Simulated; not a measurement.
# Gaps and decay in CdSe/CdS stacks, part 3 of 5

How do the layer thicknesses change the gap of CdSe/CdS? The crystals are CdSe zinc blende(111) and CdS zinc blende(111), on a common net of side 4.384 Å (+0.0 % and +4.4 % against typed lattice constants near PBE's). Layer spacings come from each crystal relaxed along the normal on that net, and the joins take bond lengths estimated from both crystals. The stacks are then relaxed. The first steps treat the bulk crystals alone. r2SCAN has lattice constants of its own, so the true strain differs.

r2SCAN DFT, plane waves, PAW files (the session's first sound run).

So far, gap on the k-mesh (eV): step 3 (the bulk crystal and its band edges, strain 0, crystal CdSe zinc blende(111)) 0.955; step 5 (the bulk crystal and its band edges, strain 0.0438, crystal CdS zinc blende(111)) 1.17.

### Step 7. Band edges of the superlattice, atomic layers of each crystal 2×8

The band edges of this cell are searched, off the mesh as well. The next step's energy window follows from its gap.

input.yaml reads:

```yaml
crystal:
  lattice:
    - [4.384, 0.0, 0.0]
    - [-2.192, 3.7966553702, 0.0]
    - [-2.192, 1.2655517901, 16.4486197714]
  atoms:
    - { symbol: Se, position: [-0.0002429958, 0.0002429958, -0.0007309352] }
    - { symbol: Cd, position: [0.350114562, 0.649885438, 0.0503418917] }
    - { symbol: S, position: [0.401915798, 0.598084202, 0.2057473173] }
    - { symbol: Cd, position: [0.7489985087, 0.2510014913, 0.2469956516] }
    - { symbol: S, position: [0.8008385391, 0.1991614609, 0.4025169353] }
    - { symbol: Cd, position: [0.1478969428, -0.1478969428, 0.4436922444] }
    - { symbol: S, position: [0.1997388028, -0.1997388028, 0.5992174725] }
    - { symbol: Cd, position: [0.5467933447, 0.4532066553, 0.6403810839] }
    - { symbol: S, position: [0.598640894, 0.401359106, 0.7959220977] }
    - { symbol: Cd, position: [0.9457279352, 0.0542720648, 0.8371832357] }
kpoints:
  mp_grid: { grid: [6, 6, 2] }
  band_path: { path: [VBM, CBM], npoints: 24 }
scf:
  occupations: { method: fixed }
  max_iter: 120
hamiltonian:
  xc: r2scan
output:
  eigenvalues: true
  write_potential: true
  write_density: true
  volumetric_format: npy
  elf: true
```

On the command line:

```sh
> dft run input.yaml --threads 4 --pin off --max-ram 10240MiB --backend cpu --events-out ev --progress --plain --runs-dir out
```

Numbers of over 12 decimals in the logs are rounded to 6 here.

The log of the run:

```text
Warning: the atoms were moved onto the symmetric positions of the space group found under crystal.symmetry.tolerance 1.0e-5 (fractional; no operation is sought that the atoms, as they stand in a round, miss by more than twice it, and no atom is moved by as much as it), and the run uses the moved positions. Before a round's move an operation carried an atom to 8.54e-6 Å from where it should land, the largest such dist [...]
[...]
Crystal: 10 atoms, lattice volume = 273.780 Å³
Basis set: ecut = 500 eV, 6851 PW (Γ), exchange–correlation on 128×128×500 points (64 copies of the dense FFT grid, shifted against one another)
Bands: 84, of which v1, the nominal top of the filled ones, is band 70 counted from 1 (69 counted from 0)
Symmetry: 2 space group operations
k-points: 26 of 72 (time reversal used)
[...]
SCF iter   1: F=—  HF=-50449.862269 eV  |F-HF|=—  |Δ(HF+E_count)|=         —  Δρ=5.65e-3  dr2=4.85e-2  dr2_τ=7.54e-2  ethr=1.77e-3  ⟨swp⟩=5.0  Hψ=6595  notcnv=0  defer=289
[...]
SCF iter   8: F=-50449.908142 eV  HF=-50449.908142 eV  |F-HF|=2.18e-9  |Δ(HF+E_count)|=   1.29e-7  Δρ=1.64e-6  dr2=8.02e-9  dr2_τ=7.87e-10  ethr=7.14e-11  ⟨swp⟩=10.4  Hψ=8537  notcnv=0
SCF 1 converged in 8 iterations: F = -50449.908142 eV  dr2 = 8.02e-9
[...]
SCF converged after 8 iterations
Free energy (F): -50449.908142 eV
[...]
Internal energy: -50449.908142 eV  (E = F + TS)
E sigma→0 (E₀):  -50449.908142 eV
Fermi energy:    5.904125 eV
[...]
--- Band table (eV; the first three rows and the last of 26) ---
  k-point 0: bands = [... 66 lower, 5.4556, 5.8327, 5.8327, 5.9041, 7.0273, 8.2947, 8.3362, 8.5359, ... 10 higher]
  k-point 1: bands = [... 66 lower, 5.5096, 5.5096, 5.8220, 5.8220, 7.6081, 7.6251, 8.5139, 8.5681, ... 10 higher]
  k-point 2: bands = [... 66 lower, 5.1963, 5.3465, 5.6237, 5.7122, 8.1851, 8.8718, 9.0761, 9.3306, ... 10 higher]
  k-point 25: bands = [... 66 lower, 4.5514, 4.7119, 5.1198, 5.3325, 9.1333, 9.4898, 9.6054, 9.9564, ... 10 higher]
```

The job ended after 2.8 min (4 threads of Arm Neoverse V1, shared host; peak memory 2 GiB).

This step gave:

```
gap on the k-mesh   : 1.123 eV
gap on path         : 1.121 eV, by band count; negative where bands overlap
edge places on path : 0, 0.03950 1/A along the path
```

The electronic bands at the labelled points (eV, zero at the Fermi level (highest filled level under fixed occupations); v1 is the highest filled band, c1 the lowest empty one):

| point | v4 | v3 | v2 | v1 | c1 | c2 | c3 | c4 |
| --- | --- | --- | --- | --- | --- | --- | --- | --- |
| VBM | -0.45 | -0.12 | -0.08 | 0.00 | 1.17 | 2.41 | 2.45 | 2.65 |
| halfway | -0.45 | -0.08 | -0.07 | 0.00 | 1.13 | 2.40 | 2.44 | 2.64 |
| CBM | -0.45 | -0.07 | -0.07 | 0.00 | 1.12 | 2.39 | 2.43 | 2.63 |

Electrostatic potential energy in the ca plane at fractional y = 0.199, with atoms of Cd and S within 0.2 Å of it. With pseudopotentials it is smooth inside the atoms' cores, unlike the true potential.

Values in eV, 6 rows by 16 columns, each cell a mean:
```
  7  11  10  -3  -8   3 -18   1  11  11  11  10   2 -10   6   6
 11  11   8 -14 -16  -1 -19   2  11  11   9  10   7   6  10  11
 11  11   9  -7  -6   8   2   9  11   8   3   8  -1   2  11  11
 10  11  11   8   9  11   9   8  10   6  -2   8   1   5  11  11
  1  10  11  10  11  11   8   8  10   9   6  10   7   0   7   3
 -4  10  11   9   8  10   5   9  11  11  10  10   1 -16   2  -3
```
Columns run along c (16.6 Å; values clipped at the 3rd and 97th percentile), rows up along a (4.4 Å). Atoms in or near the plane, at fractional coordinates: Cd at (0.25, 0.75), S at (0.40, 0.80).

Valence density in the ca plane at fractional y = 0.199, with atoms of Cd and S within 0.2 Å of it. It is the smooth field of the valence electrons, not physical close to the nuclei.

Values in units of 1e0 e/Å³, 6 rows by 16 columns, each cell a mean:
```
0.2 0.0 0.0 1.2 2.2 0.4 0.9 0.5 0.0 0.0 0.0 0.0 0.4 2.2 0.2 0.3
0.0 0.0 0.1 6.5 8.7 0.6 0.9 0.4 0.0 0.0 0.1 0.1 0.3 0.3 0.1 0.0
0.0 0.0 0.1 1.9 1.9 0.2 0.5 0.2 0.0 0.1 0.3 0.1 0.6 0.5 0.0 0.0
0.1 0.0 0.0 0.1 0.1 0.0 0.1 0.1 0.1 0.2 0.5 0.2 0.5 0.4 0.1 0.1
0.5 0.1 0.0 0.1 0.0 0.0 0.1 0.1 0.0 0.1 0.2 0.1 0.2 0.6 0.2 0.4
0.7 0.1 0.0 0.1 0.1 0.1 0.4 0.2 0.0 0.0 0.0 0.0 0.5 4.2 0.5 0.7
```
Columns run along c (16.6 Å), rows up along a (4.4 Å). Atoms in or near the plane, at fractional coordinates: Cd at (0.25, 0.75), S at (0.40, 0.80).

ELF in the ca plane at fractional y = 0.199, with atoms of Cd and S within 0.2 Å of it. It is the smooth field of the valence electrons, not physical close to the nuclei.

Ten even steps from '0' (0.01) to '9' (0.85), each cell a mean:
```
88630000112321389889972000000000012355313788
76310000135652498228972000000000011222111467
32100001258962498239971000000000134432100123
00000001257752499899840000111111478997410000
00000001134431379997410011111111589999620000
22100000112211145542100122212211699999620001
66420001121110011111110133212211689997410135
88741001344210000011110123211111478752111478
99851002454310001111100012111100233112112789
99851002343210024555310000000000011245313899
99741001111111258999741000000000012466423899
```
Columns run along c (16.6 Å), rows up along a (4.4 Å). Atoms in or near the plane, at fractional coordinates: Cd at (0.25, 0.75), S at (0.40, 0.80).

The searched edges give 1.12 eV, against 1.12 eV on the mesh.

### Step 8. Minibands and complex bands along the stacking, atomic layers of each crystal 2×8, gap between the searched band edges 1.12121 eV

This step: r2SCAN DFT, plane waves, PAW files; complex bands by layer matching along the plane's normal.

The whole cell is now the period, so open channels are minibands and Im kz is the decay through the stack.

Changes to input.yaml since step 7:

```diff
@@ -18,3 +18,2 @@
   mp_grid: { grid: [6, 6, 2] }
-  band_path: { path: [VBM, CBM], npoints: 24 }
 scf:
@@ -26,5 +25,6 @@
   eigenvalues: true
-  write_potential: true
-  write_density: true
-  volumetric_format: npy
-  elf: true
+  transmission:
+    leads: [[0, 0]]
+    kpoints: [[0.0, 0.0], [0.026, -0.0208]]
+    e_range: [-1.5, 2.62]
+    de: 0.06
```

The log of the run:

```text
[...]
Crystal: 10 atoms, lattice volume = 273.780 Å³
Basis set: ecut = 500 eV, 6851 PW (Γ), exchange–correlation on 128×128×500 points (64 copies of the dense FFT grid, shifted against one another)
Bands: 84, of which v1, the nominal top of the filled ones, is band 70 counted from 1 (69 counted from 0)
Symmetry: 2 space group operations
k-points: 26 of 72 (time reversal used)
[...]
SCF iter   1: F=—  HF=-50449.862269 eV  |F-HF|=—  |Δ(HF+E_count)|=         —  Δρ=5.65e-3  dr2=4.85e-2  dr2_τ=7.54e-2  ethr=1.77e-3  ⟨swp⟩=5.0  Hψ=6595  notcnv=0  defer=289
[...]
SCF iter   8: F=-50449.908142 eV  HF=-50449.908142 eV  |F-HF|=2.18e-9  |Δ(HF+E_count)|=   1.29e-7  Δρ=1.64e-6  dr2=8.02e-9  dr2_τ=7.87e-10  ethr=7.14e-11  ⟨swp⟩=10.4  Hψ=8537  notcnv=0
SCF 1 converged in 8 iterations: F = -50449.908142 eV  dr2 = 8.02e-9
[...]
transmission: 23 of 46 steps passed
transmission: 46 of 46 steps passed
SCF converged after 8 iterations
Free energy (F): -50449.908142 eV
[...]
Internal energy: -50449.908142 eV  (E = F + TS)
E sigma→0 (E₀):  -50449.908142 eV
Fermi energy:    5.904125 eV
[...]
--- Band table (eV; the first three rows and the last of 26) ---
  k-point 0: bands = [... 66 lower, 5.4556, 5.8327, 5.8327, 5.9041, 7.0273, 8.2947, 8.3362, 8.5359, ... 10 higher]
  k-point 1: bands = [... 66 lower, 5.5096, 5.5096, 5.8220, 5.8220, 7.6081, 7.6251, 8.5139, 8.5681, ... 10 higher]
  k-point 2: bands = [... 66 lower, 5.1963, 5.3465, 5.6237, 5.7122, 8.1851, 8.8718, 9.0761, 9.3306, ... 10 higher]
  k-point 25: bands = [... 66 lower, 4.5514, 4.7119, 5.1198, 5.3325, 9.1333, 9.4898, 9.6054, 9.9564, ... 10 higher]
--- Transmission ---
  basis      : 163 plane waves across, 23 finite elements along
  points     : 2, as listed
  energies   : 69 from -1.500000 to 2.580000 eV about the Fermi level, 0.060000 eV apart; the leads are filled to 0.561608 eV, and channels, transmission and decay are at 0.540000 eV
  crystal 0  : S4Cd5Se1, at the sites [0, 0], period 16.4486 Å: whole cells are its period
    offset         : up to 0.0000 Å between an atom of the period and one for which it stands
    channels       : 0.000000e0 a spin
    conductance    : none, the energies end too early or step too widely for 300 K: set another output.transmission.e_range or a lower de, or, where they end at an eighth of basis.ecutwfc, a higher one
    slowest decay  : 0.1005 /Å at (0.0000, 0.0000)
```

Run time: 49 s. Hardware: 4 threads; peak memory 1.5 GiB.

Numbers from this step:

```
decay constant at the filling level, zone centre          : 0.1005 Å⁻¹
decay constant at the filling level, slowest listed point : 0.1005 Å⁻¹
```

Lower lead, k parallel (0, 0); values up to 1.096 1/Å, a degenerate pair printed once or twice; energies at which all values exceed this have no row. The Im kz of the slowest decaying states by energy, zero at the highest filled level on the SCF mesh:

| energy (eV) | decay 1 (Å⁻¹) | decay 2 (Å⁻¹) | decay 3 (Å⁻¹) | decay 4 (Å⁻¹) |
| --- | --- | --- | --- | --- |
| -1.5000 | 0.501 | - | - | - |
| -1.2600 | 0.375 | - | - | - |
| -1.0200 | - | - | - | - |
| -0.7800 | 0.0737 | 1.08 | - | - |
| -0.4800 | 0.0669 | 1.04 | - | - |
| -0.2400 | 0.175 | 1.00 | - | - |
| 0.0000 | 0.0018 | 0.229 | 0.964 | - |
| 0.2400 | 0.0819 | 0.373 | 0.925 | - |
| 0.4800 | 0.0994 | 0.446 | 0.883 | - |
| 0.7200 | 0.0970 | 0.494 | 0.839 | - |
| 1.0200 | 0.0590 | 0.536 | 0.779 | - |
| 1.2600 | 0.560 | 0.727 | - | - |
| 1.5000 | 0.577 | 0.671 | 1.08 | - |
| 1.7400 | 0.589 | 0.610 | 1.06 | - |
| 1.9800 | 0.538 | 0.597 | 1.03 | - |
| 2.2200 | 0.451 | 0.602 | 1.01 | - |
| 2.5200 | 0.270 | 0.603 | 0.981 | - |

Lower lead, k parallel (0, 0). Table of Re kz of states that move upwards by energy, zero at the highest filled level on the SCF mesh:

| energy (eV) | channel 1 (Å⁻¹) | channel 2 (Å⁻¹) | channel 3 (Å⁻¹) |
| --- | --- | --- | --- |
| -1.50 | 0.0378 | - | - |
| -1.38 | 0.0596 | - | - |
| -1.26 | 0.0813 | - | - |
| -1.14 | 0.103 | - | - |
| -1.08 | 0.114 | - | - |
| -0.96 | 0.137 | - | - |
| -0.84 | 0.146 | 0.146 | 0.159 |
| -0.72 | 0.187 | - | - |
| -0.60 | -0.181 | - | - |
| -0.48 | -0.155 | - | - |
| -0.42 | -0.142 | 0.0914 | 0.0914 |
| -0.30 | -0.115 | - | - |
| -0.18 | -0.0855 | - | - |
| -0.06 | -0.0471 | - | - |
| 0.00 | - | - | - |
| 0.06 | - | - | - |
| 0.18 | - | - | - |
| 0.24 | - | - | - |
| 0.36 | - | - | - |
| 0.48 | - | - | - |
| 0.60 | - | - | - |
| 0.72 | - | - | - |
| 0.84 | - | - | - |
| 0.90 | - | - | - |
| 1.02 | - | - | - |
| 1.14 | 0.0254 | - | - |
| 1.26 | 0.0765 | - | - |
| 1.38 | 0.110 | - | - |
| 1.50 | 0.141 | - | - |
| 1.56 | 0.155 | - | - |
| 1.68 | 0.184 | - | - |
| 1.80 | -0.170 | - | - |
| 1.92 | -0.141 | - | - |
| 2.04 | -0.111 | - | - |
| 2.16 | -0.0793 | - | - |
| 2.22 | -0.0622 | - | - |
| 2.34 | -0.0242 | - | - |
| 2.46 | 0.0177 | - | - |
| 2.58 | 0.0870 | - | - |

Lower lead, k parallel (0.026, -0.0208); values up to 1.096 1/Å, a degenerate pair printed once or twice; energies at which all values exceed this have no row. Im kz of the slowest decaying states against energy, zero at the highest filled level on the SCF mesh:

| energy (eV) | decay 1 (Å⁻¹) | decay 2 (Å⁻¹) | decay 3 (Å⁻¹) | decay 4 (Å⁻¹) |
| --- | --- | --- | --- | --- |
| -1.50 | 0.489 | 0.496 | - | - |
| -1.32 | 0.397 | 0.406 | - | - |
| -1.20 | 0.312 | 0.324 | - | - |
| -1.02 | 0.0364 | - | - | - |
| -0.84 | 0.0292 | 1.08 | - | - |
| -0.66 | 0.0062 | 1.06 | - | - |
| -0.54 | 0.0710 | 0.0764 | 1.04 | - |
| -0.36 | 0.101 | 0.105 | 1.02 | - |
| -0.18 | 0.166 | 0.177 | 0.993 | - |
| -0.06 | 0.134 | 0.166 | 0.975 | - |
| 0.00 | 0.234 | 0.242 | 0.965 | - |
| 0.12 | 0.0671 | 0.320 | 0.322 | 0.946 |
| 0.30 | 0.0947 | 0.394 | 0.395 | 0.917 |
| 0.48 | 0.106 | 0.444 | 0.446 | 0.886 |
| 0.60 | 0.108 | 0.470 | 0.472 | 0.865 |
| 0.78 | 0.101 | 0.501 | 0.504 | 0.831 |
| 0.96 | 0.0827 | 0.526 | 0.529 | 0.796 |
| 1.14 | 0.0335 | 0.546 | 0.549 | 0.759 |
| 1.26 | 0.557 | 0.560 | 0.733 | - |
| 1.44 | 0.570 | 0.573 | 0.692 | 1.09 |
| 1.62 | 0.581 | 0.583 | 0.648 | 1.07 |
| 1.74 | 0.00215 | 0.587 | 0.589 | 0.617 |
| 1.92 | 0.566 | 0.593 | 0.595 | 1.04 |
| 2.10 | 0.507 | 0.598 | 0.600 | 1.02 |
| 2.28 | 0.437 | 0.601 | 0.602 | 1.01 |
| 2.40 | 0.377 | 0.601 | 0.603 | 0.993 |
| 2.58 | 0.228 | 0.602 | 0.603 | 0.975 |

Lower lead, k parallel (0.026, -0.0208). Re kz of states that move upwards against energy, zero at the highest filled level on the SCF mesh:

| energy (eV) | channel 1 (Å⁻¹) | channel 2 (Å⁻¹) |
| --- | --- | --- |
| -1.50 | 0.0400 | - |
| -1.38 | 0.0621 | - |
| -1.20 | 0.0954 | - |
| -1.08 | 0.118 | - |
| -0.96 | 0.141 | - |
| -0.78 | 0.181 | - |
| -0.66 | -0.138 | -0.0796 |
| -0.54 | -0.156 | - |
| -0.36 | -0.146 | - |
| -0.24 | -0.0983 | - |
| -0.12 | -0.0312 | - |
| 0.00 | -0.00892 | - |
| 0.06 | - | - |
| 0.18 | - | - |
| 0.30 | - | - |
| 0.48 | - | - |
| 0.60 | - | - |
| 0.78 | - | - |
| 0.90 | - | - |
| 1.02 | - | - |
| 1.20 | 0.0364 | - |
| 1.32 | 0.0839 | - |
| 1.44 | 0.118 | - |
| 1.62 | 0.163 | - |
| 1.74 | - | - |
| 1.86 | -0.161 | - |
| 2.04 | -0.116 | - |
| 2.16 | -0.0847 | - |
| 2.28 | -0.0499 | - |
| 2.46 | 0.00822 | - |
| 2.58 | 0.0715 | - |

At the listed wavevectors the last open channel is at -0.00 eV and the next at +1.14 eV on the grid. At +0.54 eV, the grid energy nearest the filling level (the middle of the gap on the SCF mesh), the slowest state at the listed wavevectors decays with κ = 0.101 Å⁻¹, its amplitude falling by e over 10.0 Å.

### Step 9. Relaxation, stack CdSe 4 / CdS 2, atomic layers of each crystal 4×2

This step: r2SCAN DFT, plane waves, PAW files.

System of this step: CdSe (4) / CdS (2). The cell holds 6 atoms: 2 Se, 3 Cd and 1 S. Cell: a = 4.384 Å, b = 4.384 Å, c = 10.251 Å, α = 90.0°, β = 90.0°, γ = 120.0°. Regions: 0: CdSe, 4 atoms (2 Se and 2 Cd); 1: CdS, 2 atoms (1 S and 1 Cd). The structure's axis is c.

The stack is relaxed at a fixed cell, since the spacings at the joins were only estimated. The total length stays as laid.

input.yaml reads:

```yaml
crystal:
  lattice:
    - [4.384, 0.0, 0.0]
    - [-2.192, 3.7966553702, 0.0]
    - [0.0, 0.0, 10.2508962927]
  atoms:
    - { symbol: Se, position: [0.0, 0.0, 0.0] }
    - { symbol: Cd, position: [0.3333333333, 0.6666666667, 0.0827154338] }
    - { symbol: Se, position: [0.3333333333, 0.6666666667, 0.3421995599] }
    - { symbol: Cd, position: [0.6666666667, 0.3333333333, 0.4249149937] }
    - { symbol: S, position: [0.6666666667, 0.3333333333, 0.6722135027] }
    - { symbol: Cd, position: [0.0, 0.0, 0.7380686243] }
kpoints:
  mp_grid: { grid: [6, 6, 2] }
scf:
  occupations: { method: fixed }
  max_iter: 120
hamiltonian:
  xc: r2scan
output:
  eigenvalues: false
  forces: true
relax:
  f_tol: 0.02
  max_steps: 40
```

The log of the run:

```text
[...]
Crystal: 6 atoms, lattice volume = 170.621 Å³
Basis set: ecut = 500 eV, 4291 PW (Γ), exchange–correlation on 128×128×300 points (64 copies of the dense FFT grid, shifted against one another)
Bands: 59, of which v1, the nominal top of the filled ones, is band 49 counted from 1 (48 counted from 0)
Symmetry: 6 space group operations
[...]
k-points: 14 of 72 (time reversal used)
[...]
SCF iter   1: F=—  HF=-36671.150130 eV  |F-HF|=—  |Δ(HF+E_count)|=         —  Δρ=5.39e-3  dr2=3.01e-2  dr2_τ=4.50e-2  ethr=1.77e-3  ⟨swp⟩=5.0  Hψ=2429  notcnv=0  defer=108
[...]
SCF iter   6: F=-36671.175729 eV  HF=-36671.175729 eV  |F-HF|=1.13e-7  |Δ(HF+E_count)|=   5.83e-6  Δρ=2.37e-5  dr2=9.73e-7  dr2_τ=3.59e-8  ethr=1.02e-8  ⟨swp⟩=4.0  Hψ=2486  notcnv=0
SCF 1 converged in 6 iterations: F = -36671.175729 eV  dr2 = 9.73e-7
[...]
relax step   1: F+E_penalty+E_count = -36671.17572895 eV  Δ(F+E_penalty+E_count) = +0.000e0 eV  max|allowed force component| = 1.132e-1 eV/Å  Δτ_max = 0.0000 Å  (6 SCF iters, dr2 threshold 1.00e-5 eV, accepted)
[...]
SCF iter   6: F=-36671.176942 eV  HF=-36671.176942 eV  |F-HF|=3.51e-9  |Δ(HF+E_count)|=   4.65e-7  Δρ=1.89e-5  dr2=6.05e-7  dr2_τ=1.77e-8  ethr=8.17e-10  ⟨swp⟩=4.3  Hψ=2762  notcnv=0
SCF 2 converged in 6 iterations: F = -36671.176942 eV  dr2 = 6.05e-7
relax step   2: F+E_penalty+E_count = -36671.17694231 eV  Δ(F+E_penalty+E_count) = -1.213e-3 eV  max|allowed force component| = 8.497e-2 eV/Å  Δτ_max = 0.0292 Å  (6 SCF iters, dr2 threshold 8.01e-7 eV, accepted)
SCF iter   1: F=—  HF=-36671.164947 eV  |F-HF|=—  |Δ(HF+E_count)|=         —  Δρ=9.00e-4  dr2=1.66e-3  dr2_τ=2.56e-2  ethr=1.99e-5  ⟨swp⟩=3.9  Hψ=1500  notcnv=0  defer=97
[...]
SCF iter   6: F=-36671.177898 eV  HF=-36671.177898 eV  |F-HF|=2.54e-9  |Δ(HF+E_count)|=   6.59e-8  Δρ=7.28e-6  dr2=9.95e-8  dr2_τ=2.05e-9  ethr=4.60e-10  ⟨swp⟩=4.0  Hψ=2407  notcnv=0
SCF 3 converged in 6 iterations: F = -36671.177898 eV  dr2 = 9.95e-8
relax step   3: F+E_penalty+E_count = -36671.17789755 eV  Δ(F+E_penalty+E_count) = -9.552e-4 eV  max|allowed force component| = 1.067e-2 eV/Å  Δτ_max = 0.0096 Å  (6 SCF iters, dr2 threshold 4.51e-7 eV, accepted)
[...]
SCF iter   2: F=-36671.177898 eV  HF=-36671.177898 eV  |F-HF|=1.06e-8  |Δ(HF+E_count)|=   1.02e-8  Δρ=4.16e-6  dr2=3.82e-8  dr2_τ=1.08e-9  ethr=1.01e-10  ⟨swp⟩=4.0  Hψ=2287  notcnv=0
SCF 4 converged in 2 iterations: F = -36671.177898 eV  dr2 = 3.82e-8
relax step   4: F+E_penalty+E_count = -36671.17789757 eV  Δ(F+E_penalty+E_count) = -1.824e-8 eV  max|allowed force component| = 1.062e-2 eV/Å  Δτ_max = 0.0000 Å  (2 SCF iters, accepted)
[...]
SCF iter   2: F=-36671.177898 eV  HF=-36671.177898 eV  |F-HF|=5.41e-9  |Δ(HF+E_count)|=   8.91e-9  Δρ=2.59e-6  dr2=1.78e-8  dr2_τ=3.12e-10  ethr=3.90e-11  ⟨swp⟩=3.0  Hψ=2069  notcnv=0
SCF 5 converged in 2 iterations: F = -36671.177898 eV  dr2 = 1.78e-8
SCF converged after 2 iterations
Free energy (F): -36671.177898 eV
[...]
Internal energy: -36671.177898 eV  (E = F + TS)
E sigma→0 (E₀):  -36671.177898 eV
Fermi energy:    6.381135 eV
[...]
--- Forces (eV/Å), atoms counted from 1 ---
  atom   1  Se     0.00000000     0.00000000     0.00468647
  atom   2  Cd     0.00000000    -0.00000000    -0.00183365
  atom   3  Se     0.00000000     0.00000000     0.00215625
  atom   4  Cd     0.00000000    -0.00000000    -0.00479906
  atom   5  S      0.00000000     0.00000000     0.01042992
  atom   6  Cd     0.00000000    -0.00000000    -0.01058909
  max |Σ_I F_I| component: 5.09e-5 eV/Å
--- Relaxed structure (4 steps of the walk, 4 accepted, 0 SCFs on fresh bases) ---
  F+E_penalty+E_count = -36671.17789757 eV   max|allowed force component| = 1.062e-2 eV/Å
  atoms:
    - { symbol: Se, position: [0, 0, -0.000273379] }
    - { symbol: Cd, position: [0.333333, 0.666667, 0.081899] }
    - { symbol: Se, position: [0.333333, 0.666667, 0.341459] }
    - { symbol: Cd, position: [0.666667, 0.333333, 0.424026] }
    - { symbol: S, position: [0.666667, 0.333333, 0.673021] }
    - { symbol: Cd, position: [3.310209344179157e-19, 0, 0.739981] }
[...]
```

Wall time 18 s (4 threads); peak memory 0.79 GiB.

The steps of the relaxation:

| step | energy less that of the first step (eV) | largest force component (eV/Å) |
| --- | --- | --- |
| 1 | 0.0000 | 0.1132 |
| 2 | -0.0012 | 0.0850 |
| 3 | -0.0022 | 0.0107 |
| 4 | -0.0022 | 0.0106 |

The run keeps the 6 symmetry operations that it works with, so distortions that break them were not tested.

The atoms that moved most (Å):

| atom | dx | dy | dz | length |
| --- | --- | --- | --- | --- |
| Cd6 | 0.000 | 0.000 | 0.020 | 0.020 |
| Cd4 | 0.000 | 0.000 | -0.009 | 0.009 |
| Cd2 | 0.000 | 0.000 | -0.008 | 0.008 |
| S5 | 0.000 | 0.000 | 0.008 | 0.008 |
| Se3 | 0.000 | 0.000 | -0.008 | 0.008 |

The relaxed structure:

```xyz
6
Lattice="4.3840 0.0000 0.0000 -2.1920 3.7967 0.0000 0.0000 0.0000 10.2509" Properties=species:S:1:pos:R:3 pbc="T T T"
Se    0.0000    0.0000   -0.0028
Cd    0.0000    2.5311    0.8395
Se    0.0000    2.5311    3.5003
Cd    2.1920    1.2656    4.3466
S     2.1920    1.2656    6.8991
Cd    0.0000    0.0000    7.5855
```

This step gave:

| Item | Value |
| --- | --- |
| free energy | -36671.1779 eV |
| Fermi energy | 6.381 eV |

The largest force component on a free atom ends at 0.011 eV/Å.

(Part 3 of 5 ends here.)

[Logs are printed without paths, hosts, clocks, repeated set-up lines and the standing remarks that a program may print on its own settings, such as how far it seeks lower states.]

[Hosts, paths, dates, database ids (printed as entryN), source tags and the programs' standing remarks are cut or masked in the printed files.]
